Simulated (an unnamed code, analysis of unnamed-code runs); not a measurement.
## Zn3SbN3 (Cm), nudged elastic band: V_Zn hop (3.1 Å) (q = 0)

Wanted: path and barrier of a jump of Zn in Zn3SbN3 (Cm) at charge 0. The case: V_Zn hop (3.1 Å), in a cell of 56 host atoms with 1 Zn taken out.

Program: the unnamed code. Level of theory: plane-wave PAW DFT, PBEsol; nudged elastic band between two relaxed defect structures. Results are calculated unless marked as measured.

This is a report of a sequence of runs, with most program output left out.

## Step 1: Set-up

The cell holds 55 atoms: 23 Zn, 8 Sb and 24 N. Cell: a = 9.402 Å, b = 9.402 Å, c = 11.075 Å, α = 114.5°, β = 114.5°, γ = 88.1°. It derives from Zn3SbN3 (space group Cm). Nearest the centre at fractional (0.761, 0.650, 0.340): N47 at 1.20 Å, Zn43 at 1.54 Å, N48 at 2.49 Å, N46 at 2.54 Å, Zn44 at 2.56 Å, Zn31 at 2.77 Å, N19 at 2.85 Å, Sb45 at 3.02 Å.

Structure file:

```xyz
55
Lattice="6.7597 -6.5343 0.0061 6.7597 6.5343 0.0061 -6.3964 0.0000 9.0407" Properties=species:S:1:pos:R:3 pbc="T T T"
Zn   -0.4041    0.0000    3.9840
Zn    1.6064   -1.4483    2.1727
Zn    1.6064    1.4483    2.1727
Sb    3.1510    0.0000    4.5261
N    -0.0531    1.7319    3.1623
N    -0.0531   -1.7319    3.1623
N     1.4415    0.0000    0.8548
Zn   -3.6023    0.0000    8.5043
Zn   -1.5918   -1.4483    6.6930
Zn   -1.5918    1.4483    6.6930
Sb   -0.0471    0.0000    9.0464
N    -3.2513    1.7319    7.6827
N    -3.2513   -1.7319    7.6827
N    -1.7566    0.0000    5.3751
Zn    2.9758    3.2672    3.9871
Zn    4.9862    1.8189    2.1758
Zn    4.9862    4.7155    2.1758
Sb    6.5309    3.2672    4.5292
N     3.3267    4.9991    3.1654
N     3.3267    1.5352    3.1654
N     4.8214    3.2672    0.8578
Zn   -0.2224    3.2672    8.5074
Zn    1.7880    1.8189    6.6961
Zn    1.7880    4.7155    6.6961
Sb    3.3327    3.2672    9.0495
N     0.1286    4.9991    7.6857
N     0.1286    1.5352    7.6857
N     1.6232    3.2672    5.3782
Zn    2.9758   -3.2672    3.9871
Zn    4.9862   -4.7155    2.1758
Zn    4.9862   -1.8189    2.1758
Sb    6.5309   -3.2672    4.5292
N     3.3267   -1.5352    3.1654
N     3.3267   -4.9991    3.1654
N     4.8214   -3.2672    0.8578
Zn   -0.2224   -3.2672    8.5074
Zn    1.7880   -4.7155    6.6961
Zn    1.7880   -1.8189    6.6961
Sb    3.3327   -3.2672    9.0495
N     0.1286   -1.5352    7.6857
N     0.1286   -4.9991    7.6857
N     1.6232   -3.2672    5.3782
Zn    8.3661   -1.4483    2.1788
Zn    8.3661    1.4483    2.1788
Sb    9.9108    0.0000    4.5322
N     6.7066    1.7319    3.1684
N     6.7066   -1.7319    3.1684
N     8.2013    0.0000    0.8609
Zn    3.1575    0.0000    8.5105
Zn    5.1679   -1.4483    6.6992
Zn    5.1679    1.4483    6.6992
Sb    6.7126    0.0000    9.0526
N     3.5084    1.7319    7.6888
N     3.5084   -1.7319    7.6888
N     5.0031    0.0000    5.3812
```

The cell's shortest repeat is 9.4 Å.

## Step 2: Relaxation of the start point, charge 0

A barrier is counted from a minimum, so both ends are relaxed first. Small random displacements break the symmetry of the ideal sites, so that the defect can distort if it gains by it.

File q0.start/input.yaml:

```yaml
crystal:
  lattice:
    - [6.75971426, -6.53433939, 0.00612541]
    - [6.75971426, 6.53433939, 0.00612541]
    - [-6.39637934, 0.0, 9.04065438]
  atoms:
    - { symbol: Zn, position: [0.17849326, 0.17849326, 0.44043488] }
    - { symbol: Zn, position: [0.34319894, 0.12155238, 0.24001245] }
    - { symbol: Zn, position: [0.12155238, 0.34319894, 0.24001245] }
    - { symbol: Sb, position: [0.46963901, 0.46963901, 0.50000293] }
    - { symbol: "N", position: [0.02893677, 0.29398648, 0.34957044] }
    - { symbol: "N", position: [0.29398648, 0.02893677, 0.34957044] }
    - { symbol: "N", position: [0.15126316, 0.15126316, 0.09434241] }
    - { symbol: Zn, position: [0.17849326, 0.17849326, 0.94043488] }
    - { symbol: Zn, position: [0.34319894, 0.12155238, 0.74001245] }
    - { symbol: Zn, position: [0.12155238, 0.34319894, 0.74001245] }
    - { symbol: Sb, position: [0.46963901, 0.46963901, 1.00000293] }
    - { symbol: "N", position: [0.02893677, 0.29398648, 0.84957044] }
    - { symbol: "N", position: [0.29398648, 0.02893677, 0.84957044] }
    - { symbol: "N", position: [0.15126316, 0.15126316, 0.59434241] }
    - { symbol: Zn, position: [0.17849326, 0.67849326, 0.44043488] }
    - { symbol: Zn, position: [0.34319894, 0.62155238, 0.24001245] }
    - { symbol: Zn, position: [0.12155238, 0.84319894, 0.24001245] }
    - { symbol: Sb, position: [0.46963901, 0.96963901, 0.50000293] }
    - { symbol: "N", position: [0.02893677, 0.79398648, 0.34957044] }
    - { symbol: "N", position: [0.29398648, 0.52893677, 0.34957044] }
    - { symbol: "N", position: [0.15126316, 0.65126316, 0.09434241] }
    - { symbol: Zn, position: [0.17849326, 0.67849326, 0.94043488] }
    - { symbol: Zn, position: [0.34319894, 0.62155238, 0.74001245] }
    - { symbol: Zn, position: [0.12155238, 0.84319894, 0.74001245] }
    - { symbol: Sb, position: [0.46963901, 0.96963901, 1.00000293] }
    - { symbol: "N", position: [0.02893677, 0.79398648, 0.84957044] }
    - { symbol: "N", position: [0.29398648, 0.52893677, 0.84957044] }
    - { symbol: "N", position: [0.15126316, 0.65126316, 0.59434241] }
    - { symbol: Zn, position: [0.67849326, 0.17849326, 0.44043488] }
    - { symbol: Zn, position: [0.84319894, 0.12155238, 0.24001245] }
    - { symbol: Zn, position: [0.62155238, 0.34319894, 0.24001245] }
    - { symbol: Sb, position: [0.96963901, 0.46963901, 0.50000293] }
    - { symbol: "N", position: [0.52893677, 0.29398648, 0.34957044] }
    - { symbol: "N", position: [0.79398648, 0.02893677, 0.34957044] }
    - { symbol: "N", position: [0.65126316, 0.15126316, 0.09434241] }
    - { symbol: Zn, position: [0.67849326, 0.17849326, 0.94043488] }
    - { symbol: Zn, position: [0.84319894, 0.12155238, 0.74001245] }
    - { symbol: Zn, position: [0.62155238, 0.34319894, 0.74001245] }
    - { symbol: Sb, position: [0.96963901, 0.46963901, 1.00000293] }
    - { symbol: "N", position: [0.52893677, 0.29398648, 0.84957044] }
    - { symbol: "N", position: [0.79398648, 0.02893677, 0.84957044] }
    - { symbol: "N", position: [0.65126316, 0.15126316, 0.59434241] }
    - { symbol: Zn, position: [0.84319894, 0.62155238, 0.24001245] }
    - { symbol: Zn, position: [0.62155238, 0.84319894, 0.24001245] }
    - { symbol: Sb, position: [0.96963901, 0.96963901, 0.50000293] }
    - { symbol: "N", position: [0.52893677, 0.79398648, 0.34957044] }
    - { symbol: "N", position: [0.79398648, 0.52893677, 0.34957044] }
    - { symbol: "N", position: [0.65126316, 0.65126316, 0.09434241] }
    - { symbol: Zn, position: [0.67849326, 0.67849326, 0.94043488] }
    - { symbol: Zn, position: [0.84319894, 0.62155238, 0.74001245] }
    - { symbol: Zn, position: [0.62155238, 0.84319894, 0.74001245] }
    - { symbol: Sb, position: [0.96963901, 0.96963901, 1.00000293] }
    - { symbol: "N", position: [0.52893677, 0.79398648, 0.84957044] }
    - { symbol: "N", position: [0.79398648, 0.52893677, 0.84957044] }
    - { symbol: "N", position: [0.65126316, 0.65126316, 0.59434241] }
basis:
  ecutwfc: 420
  xc_grid: 2
hamiltonian:
  xc: pbesol
kpoints:
  mp_grid: { grid: [1, 1, 1], shift: [0.25, 0.25, 0.25] }
scf:
  occupations: { method: fixed }
  max_iter: 150
output:
  forces: true
relax:
  f_tol: 0.02
  max_steps: 70
  random_displacement: { amplitude: 0.03, seed: 4167 }
```

Run with:

```console
$ dft run input.yaml --threads 32 --pin off --max-ram 84787MiB --backend cuda --events-out ev --progress --plain --runs-dir out --max-vram 78GiB
```

Run time: 3.8 s. Hardware: 1 × NVIDIA GB200 with 32 threads of Arm Neoverse V2, shared host; peak memory 1.2 GiB.

Residual by cycle:

cycle, log10 residual and a bar from the least value:
```
        1        0.6 ##############################
        4       -0.6 ##
        8       -0.7 
       11       -0.6 #
       14       -0.6 #
       18       -0.7 
       21       -0.3 ########
       25       -0.6 #
       28        0.1 #################
       31       -0.6 ##
       35       -0.3 ##########
       38        0.4 ##########################
```

The run stopped without converging, so none of its numbers is a property of the system.

After 38 cycles the residual stands at 2.8, against 0.41 at cycle 20 and a least value of 0.15.

The program's message: “Error: did not converge after 150 iterations: dr2 = 2.98e0 (threshold 1.00e-5), under the density mixer `msr1`, which `scf.mixing.algorithm: auto` chose by the deck's other keys (type `scf.mixing.algo …”

## Step 3: Relaxation of the start point, charge 0

A barrier is counted from a minimum, so both ends are relaxed first. Small random displacements break the symmetry of the ideal sites, so that the defect can distort if it gains by it. A width of 0.01 eV lets levels that lie close at the Fermi energy share an electron.

q0.start_smeared/input.yaml, as its differences from q0.start/input.yaml of step 2:

```diff
@@ -69,3 +69,3 @@
 scf:
-  occupations: { method: fixed }
+  occupations: { method: fermi_dirac, width: 0.01 }
   max_iter: 150
```

Elapsed: 5.3 s, on 1 × NVIDIA GB200 with 32 threads; peak memory 1.3 GiB.

Relaxation path:

| step | energy less that of the first step (eV) | largest force component (eV/Å) |
| --- | --- | --- |
| 1 | 0.0000 | 1.7080 |
| 3 | -0.7385 | 0.2095 |
| 5 | -0.7495 | 0.0773 |
| 7 | -0.7599 | 0.0149 |

The atoms that moved most (Å, from the sites as typed, ahead of the random displacement, the mean shift of all atoms taken out):

| atom | dx | dy | dz | length |
| --- | --- | --- | --- | --- |
| Sb4 | 0.215 | 0.000 | -0.155 | 0.265 |
| Zn43 | -0.071 | 0.056 | 0.081 | 0.121 |
| Zn44 | -0.069 | -0.055 | 0.079 | 0.119 |
| N47 | -0.038 | -0.091 | -0.033 | 0.104 |
| N46 | -0.036 | 0.091 | -0.035 | 0.104 |
| N33 | -0.020 | -0.034 | -0.080 | 0.089 |
| N20 | -0.020 | 0.035 | -0.078 | 0.088 |
| Zn16 | 0.054 | 0.033 | 0.005 | 0.064 |

Neighbours of Zn43 at the end:

| atom | distance (Å) |
| --- | --- |
| N47 | 1.897 |
| N48 | 1.963 |
| N19 | 1.999 |
| Zn44 | 2.785 |
| Zn15 | 2.911 |
| Sb45 | 3.148 |
| Sb39 | 3.250 |
| Sb11 | 3.253 |
| Zn31 | 3.289 |

This step gave:

```yaml
free_energy: -135801.5326 eV
smearing_term_ts: 0.005205 eV
r_m_s_move_of_the_farther_half_of_the_atoms: 0.03233 Å
largest_move_from_the_ideal_geometry_of_this_structure_a_common_shift_of_the_far_atoms_taken_out: 0.2532 Å
```

The relaxation gained 0.760 eV and ended with a largest force component of 0.015 eV/Å.

## Step 4: Relaxation of the end point, charge 0

The end point is relaxed in the same cell and settings, so that the two energies compare. Atoms more than 3.2 Å from the middle of the hop start where the first relaxation left them, the nearer ones on or close to their ideal places, with small random displacements.

File q0.end/input.yaml:

```yaml
crystal:
  lattice:
    - [6.75971426, -6.53433939, 0.00612541]
    - [6.75971426, 6.53433939, 0.00612541]
    - [-6.39637934, 0.0, 9.04065438]
  atoms:
    - { symbol: Zn, position: [0.17916367, 0.17870246, 0.44220065] }
    - { symbol: Zn, position: [0.33841476, 0.11635087, 0.23848375] }
    - { symbol: Zn, position: [0.11679577, 0.33805547, 0.23842248] }
    - { symbol: Sb, position: [0.47788315, 0.47745258, 0.48279663] }
    - { symbol: "N", position: [0.0302476, 0.29215976, 0.35306572] }
    - { symbol: "N", position: [0.29246489, 0.02966713, 0.35300665] }
    - { symbol: "N", position: [0.15133983, 0.15086049, 0.09295288] }
    - { symbol: Zn, position: [0.17869791, 0.1782074, 0.93957629] }
    - { symbol: Zn, position: [0.34479625, 0.12209273, 0.74128411] }
    - { symbol: Zn, position: [0.12247683, 0.34451204, 0.74124712] }
    - { symbol: Sb, position: [0.47357956, 0.47311432, 1.00258634] }
    - { symbol: "N", position: [0.029027, 0.29403479, 0.850053] }
    - { symbol: "N", position: [0.29449146, 0.02849184, 0.85004115] }
    - { symbol: "N", position: [0.15438839, 0.15401195, 0.59706077] }
    - { symbol: Zn, position: [0.17659661, 0.67810169, 0.43891779] }
    - { symbol: Zn, position: [0.34535234, 0.62836645, 0.24043124] }
    - { symbol: Zn, position: [0.12055522, 0.84400208, 0.24204866] }
    - { symbol: Sb, position: [0.47217525, 0.96802625, 0.50072756] }
    - { symbol: "N", position: [0.02893677, 0.79398648, 0.34957044] }
    - { symbol: "N", position: [0.2861729, 0.52608306, 0.34079578] }
    - { symbol: "N", position: [0.14991509, 0.65322994, 0.09478617] }
    - { symbol: Zn, position: [0.17914945, 0.67924164, 0.94152424] }
    - { symbol: Zn, position: [0.34203456, 0.62693006, 0.74360534] }
    - { symbol: Zn, position: [0.12096921, 0.84309598, 0.73855515] }
    - { symbol: Sb, position: [0.4701227, 0.9687413, 1.00040271] }
    - { symbol: "N", position: [0.02895223, 0.79278197, 0.84873254] }
    - { symbol: "N", position: [0.2951626, 0.52994058, 0.85131095] }
    - { symbol: "N", position: [0.15426806, 0.65196434, 0.59419284] }
    - { symbol: Zn, position: [0.67851552, 0.17627544, 0.43883967] }
    - { symbol: Zn, position: [0.84459423, 0.12022905, 0.24195755] }
    - { symbol: Zn, position: [0.62155238, 0.34319894, 0.24001245] }
    - { symbol: Sb, position: [0.96963901, 0.46963901, 0.50000293] }
    - { symbol: "N", position: [0.52636195, 0.28573511, 0.34067546] }
    - { symbol: "N", position: [0.79472923, 0.02683809, 0.35117081] }
    - { symbol: "N", position: [0.6537357, 0.14950409, 0.09464757] }
    - { symbol: Zn, position: [0.6796982, 0.17869013, 0.94131155] }
    - { symbol: Zn, position: [0.84353584, 0.12053893, 0.73843952] }
    - { symbol: Zn, position: [0.62726231, 0.34156603, 0.74350359] }
    - { symbol: Sb, position: [0.9692191, 0.46951548, 1.00046304] }
    - { symbol: "N", position: [0.53029687, 0.29468612, 0.85121555] }
    - { symbol: "N", position: [0.79326369, 0.02846175, 0.84860659] }
    - { symbol: "N", position: [0.65238022, 0.1538709, 0.59409285] }
    - { symbol: Zn, position: [0.678671, 0.678671, 0.440958] }
    - { symbol: Zn, position: [0.62155238, 0.84319894, 0.24001245] }
    - { symbol: Sb, position: [0.96963901, 0.96963901, 0.50000293] }
    - { symbol: "N", position: [0.52893677, 0.79398648, 0.34957044] }
    - { symbol: "N", position: [0.79398648, 0.52893677, 0.34957044] }
    - { symbol: "N", position: [0.65126316, 0.65126316, 0.09434241] }
    - { symbol: Zn, position: [0.68110782, 0.68055947, 0.94144455] }
    - { symbol: Zn, position: [0.84349811, 0.61968777, 0.73523597] }
    - { symbol: Zn, position: [0.62009942, 0.84306076, 0.73502666] }
    - { symbol: Sb, position: [0.96912796, 0.96870422, 0.99831709] }
    - { symbol: "N", position: [0.53030591, 0.79407905, 0.8487127] }
    - { symbol: "N", position: [0.79458591, 0.52968618, 0.84875518] }
    - { symbol: "N", position: [0.6555432, 0.65501356, 0.59290799] }
basis:
  ecutwfc: 420
  xc_grid: 2
hamiltonian:
  xc: pbesol
kpoints:
  mp_grid: { grid: [1, 1, 1], shift: [0.25, 0.25, 0.25] }
scf:
  occupations: { method: fermi_dirac, width: 0.01 }
  max_iter: 150
output:
  forces: true
relax:
  f_tol: 0.02
  max_steps: 70
  random_displacement: { amplitude: 0.01, seed: 4167 }
```

The job ended after 5.5 s (1 × NVIDIA GB200 with 32 threads; peak memory 1.3 GiB; 21 s of CPU time).

The steps of the relaxation:

| step | energy less that of the first step (eV) | largest force component (eV/Å) |
| --- | --- | --- |
| 1 | 0.0000 | 2.3307 |
| 3 | -0.7674 | 0.1812 |
| 5 | -0.7985 | 0.0483 |
| 7 | -0.7968 | 0.0354 |
| 8 | -0.8004 | 0.0090 |

Relaxation step 7 was tried and not accepted.

The atoms that moved most (Å, from the sites as typed, ahead of the random displacement, the mean shift of all atoms taken out):

| atom | dx | dy | dz | length |
| --- | --- | --- | --- | --- |
| N47 | -0.191 | -0.026 | 0.161 | 0.251 |
| Sb4 | -0.206 | 0.002 | 0.143 | 0.251 |
| N48 | -0.021 | 0.142 | -0.067 | 0.158 |
| N19 | 0.145 | -0.011 | 0.027 | 0.148 |
| Zn44 | -0.026 | -0.116 | 0.066 | 0.136 |
| Zn50 | -0.040 | 0.073 | 0.093 | 0.125 |
| Sb32 | 0.073 | -0.094 | -0.015 | 0.120 |
| N5 | 0.023 | -0.024 | -0.095 | 0.101 |

Neighbours of Zn43 at the end:

| atom | distance (Å) |
| --- | --- |
| N47 | 1.879 |
| N46 | 1.923 |
| N55 | 1.953 |
| Zn16 | 2.946 |
| Zn44 | 2.965 |
| Zn31 | 2.975 |
| Sb4 | 3.261 |
| Zn50 | 3.296 |
| Zn51 | 3.303 |
| Sb18 | 3.341 |

Numbers from this step:

```
free energy                                                                                       : -135801.6340 eV
smearing term TS                                                                                  : 0.002768 eV
r.m.s. move of the farther half of the atoms                                                      : 0.04089 Å
largest move from the ideal geometry of this structure, a common shift of the far atoms taken out : 0.2667 Å
```

The relaxation gained 0.800 eV and ended with a largest force component of 0.0090 eV/Å. The end lies 0.101 eV below the start.

(Continued in part 2 of 2.)

[Logs are printed without paths, hosts, clocks, repeated set-up lines and the standing remarks that a program may print on its own settings, such as how far it seeks lower states.]

[Hosts, paths, dates, database ids (printed as entryN), source tags and the programs' standing remarks are cut or masked in the printed files.]
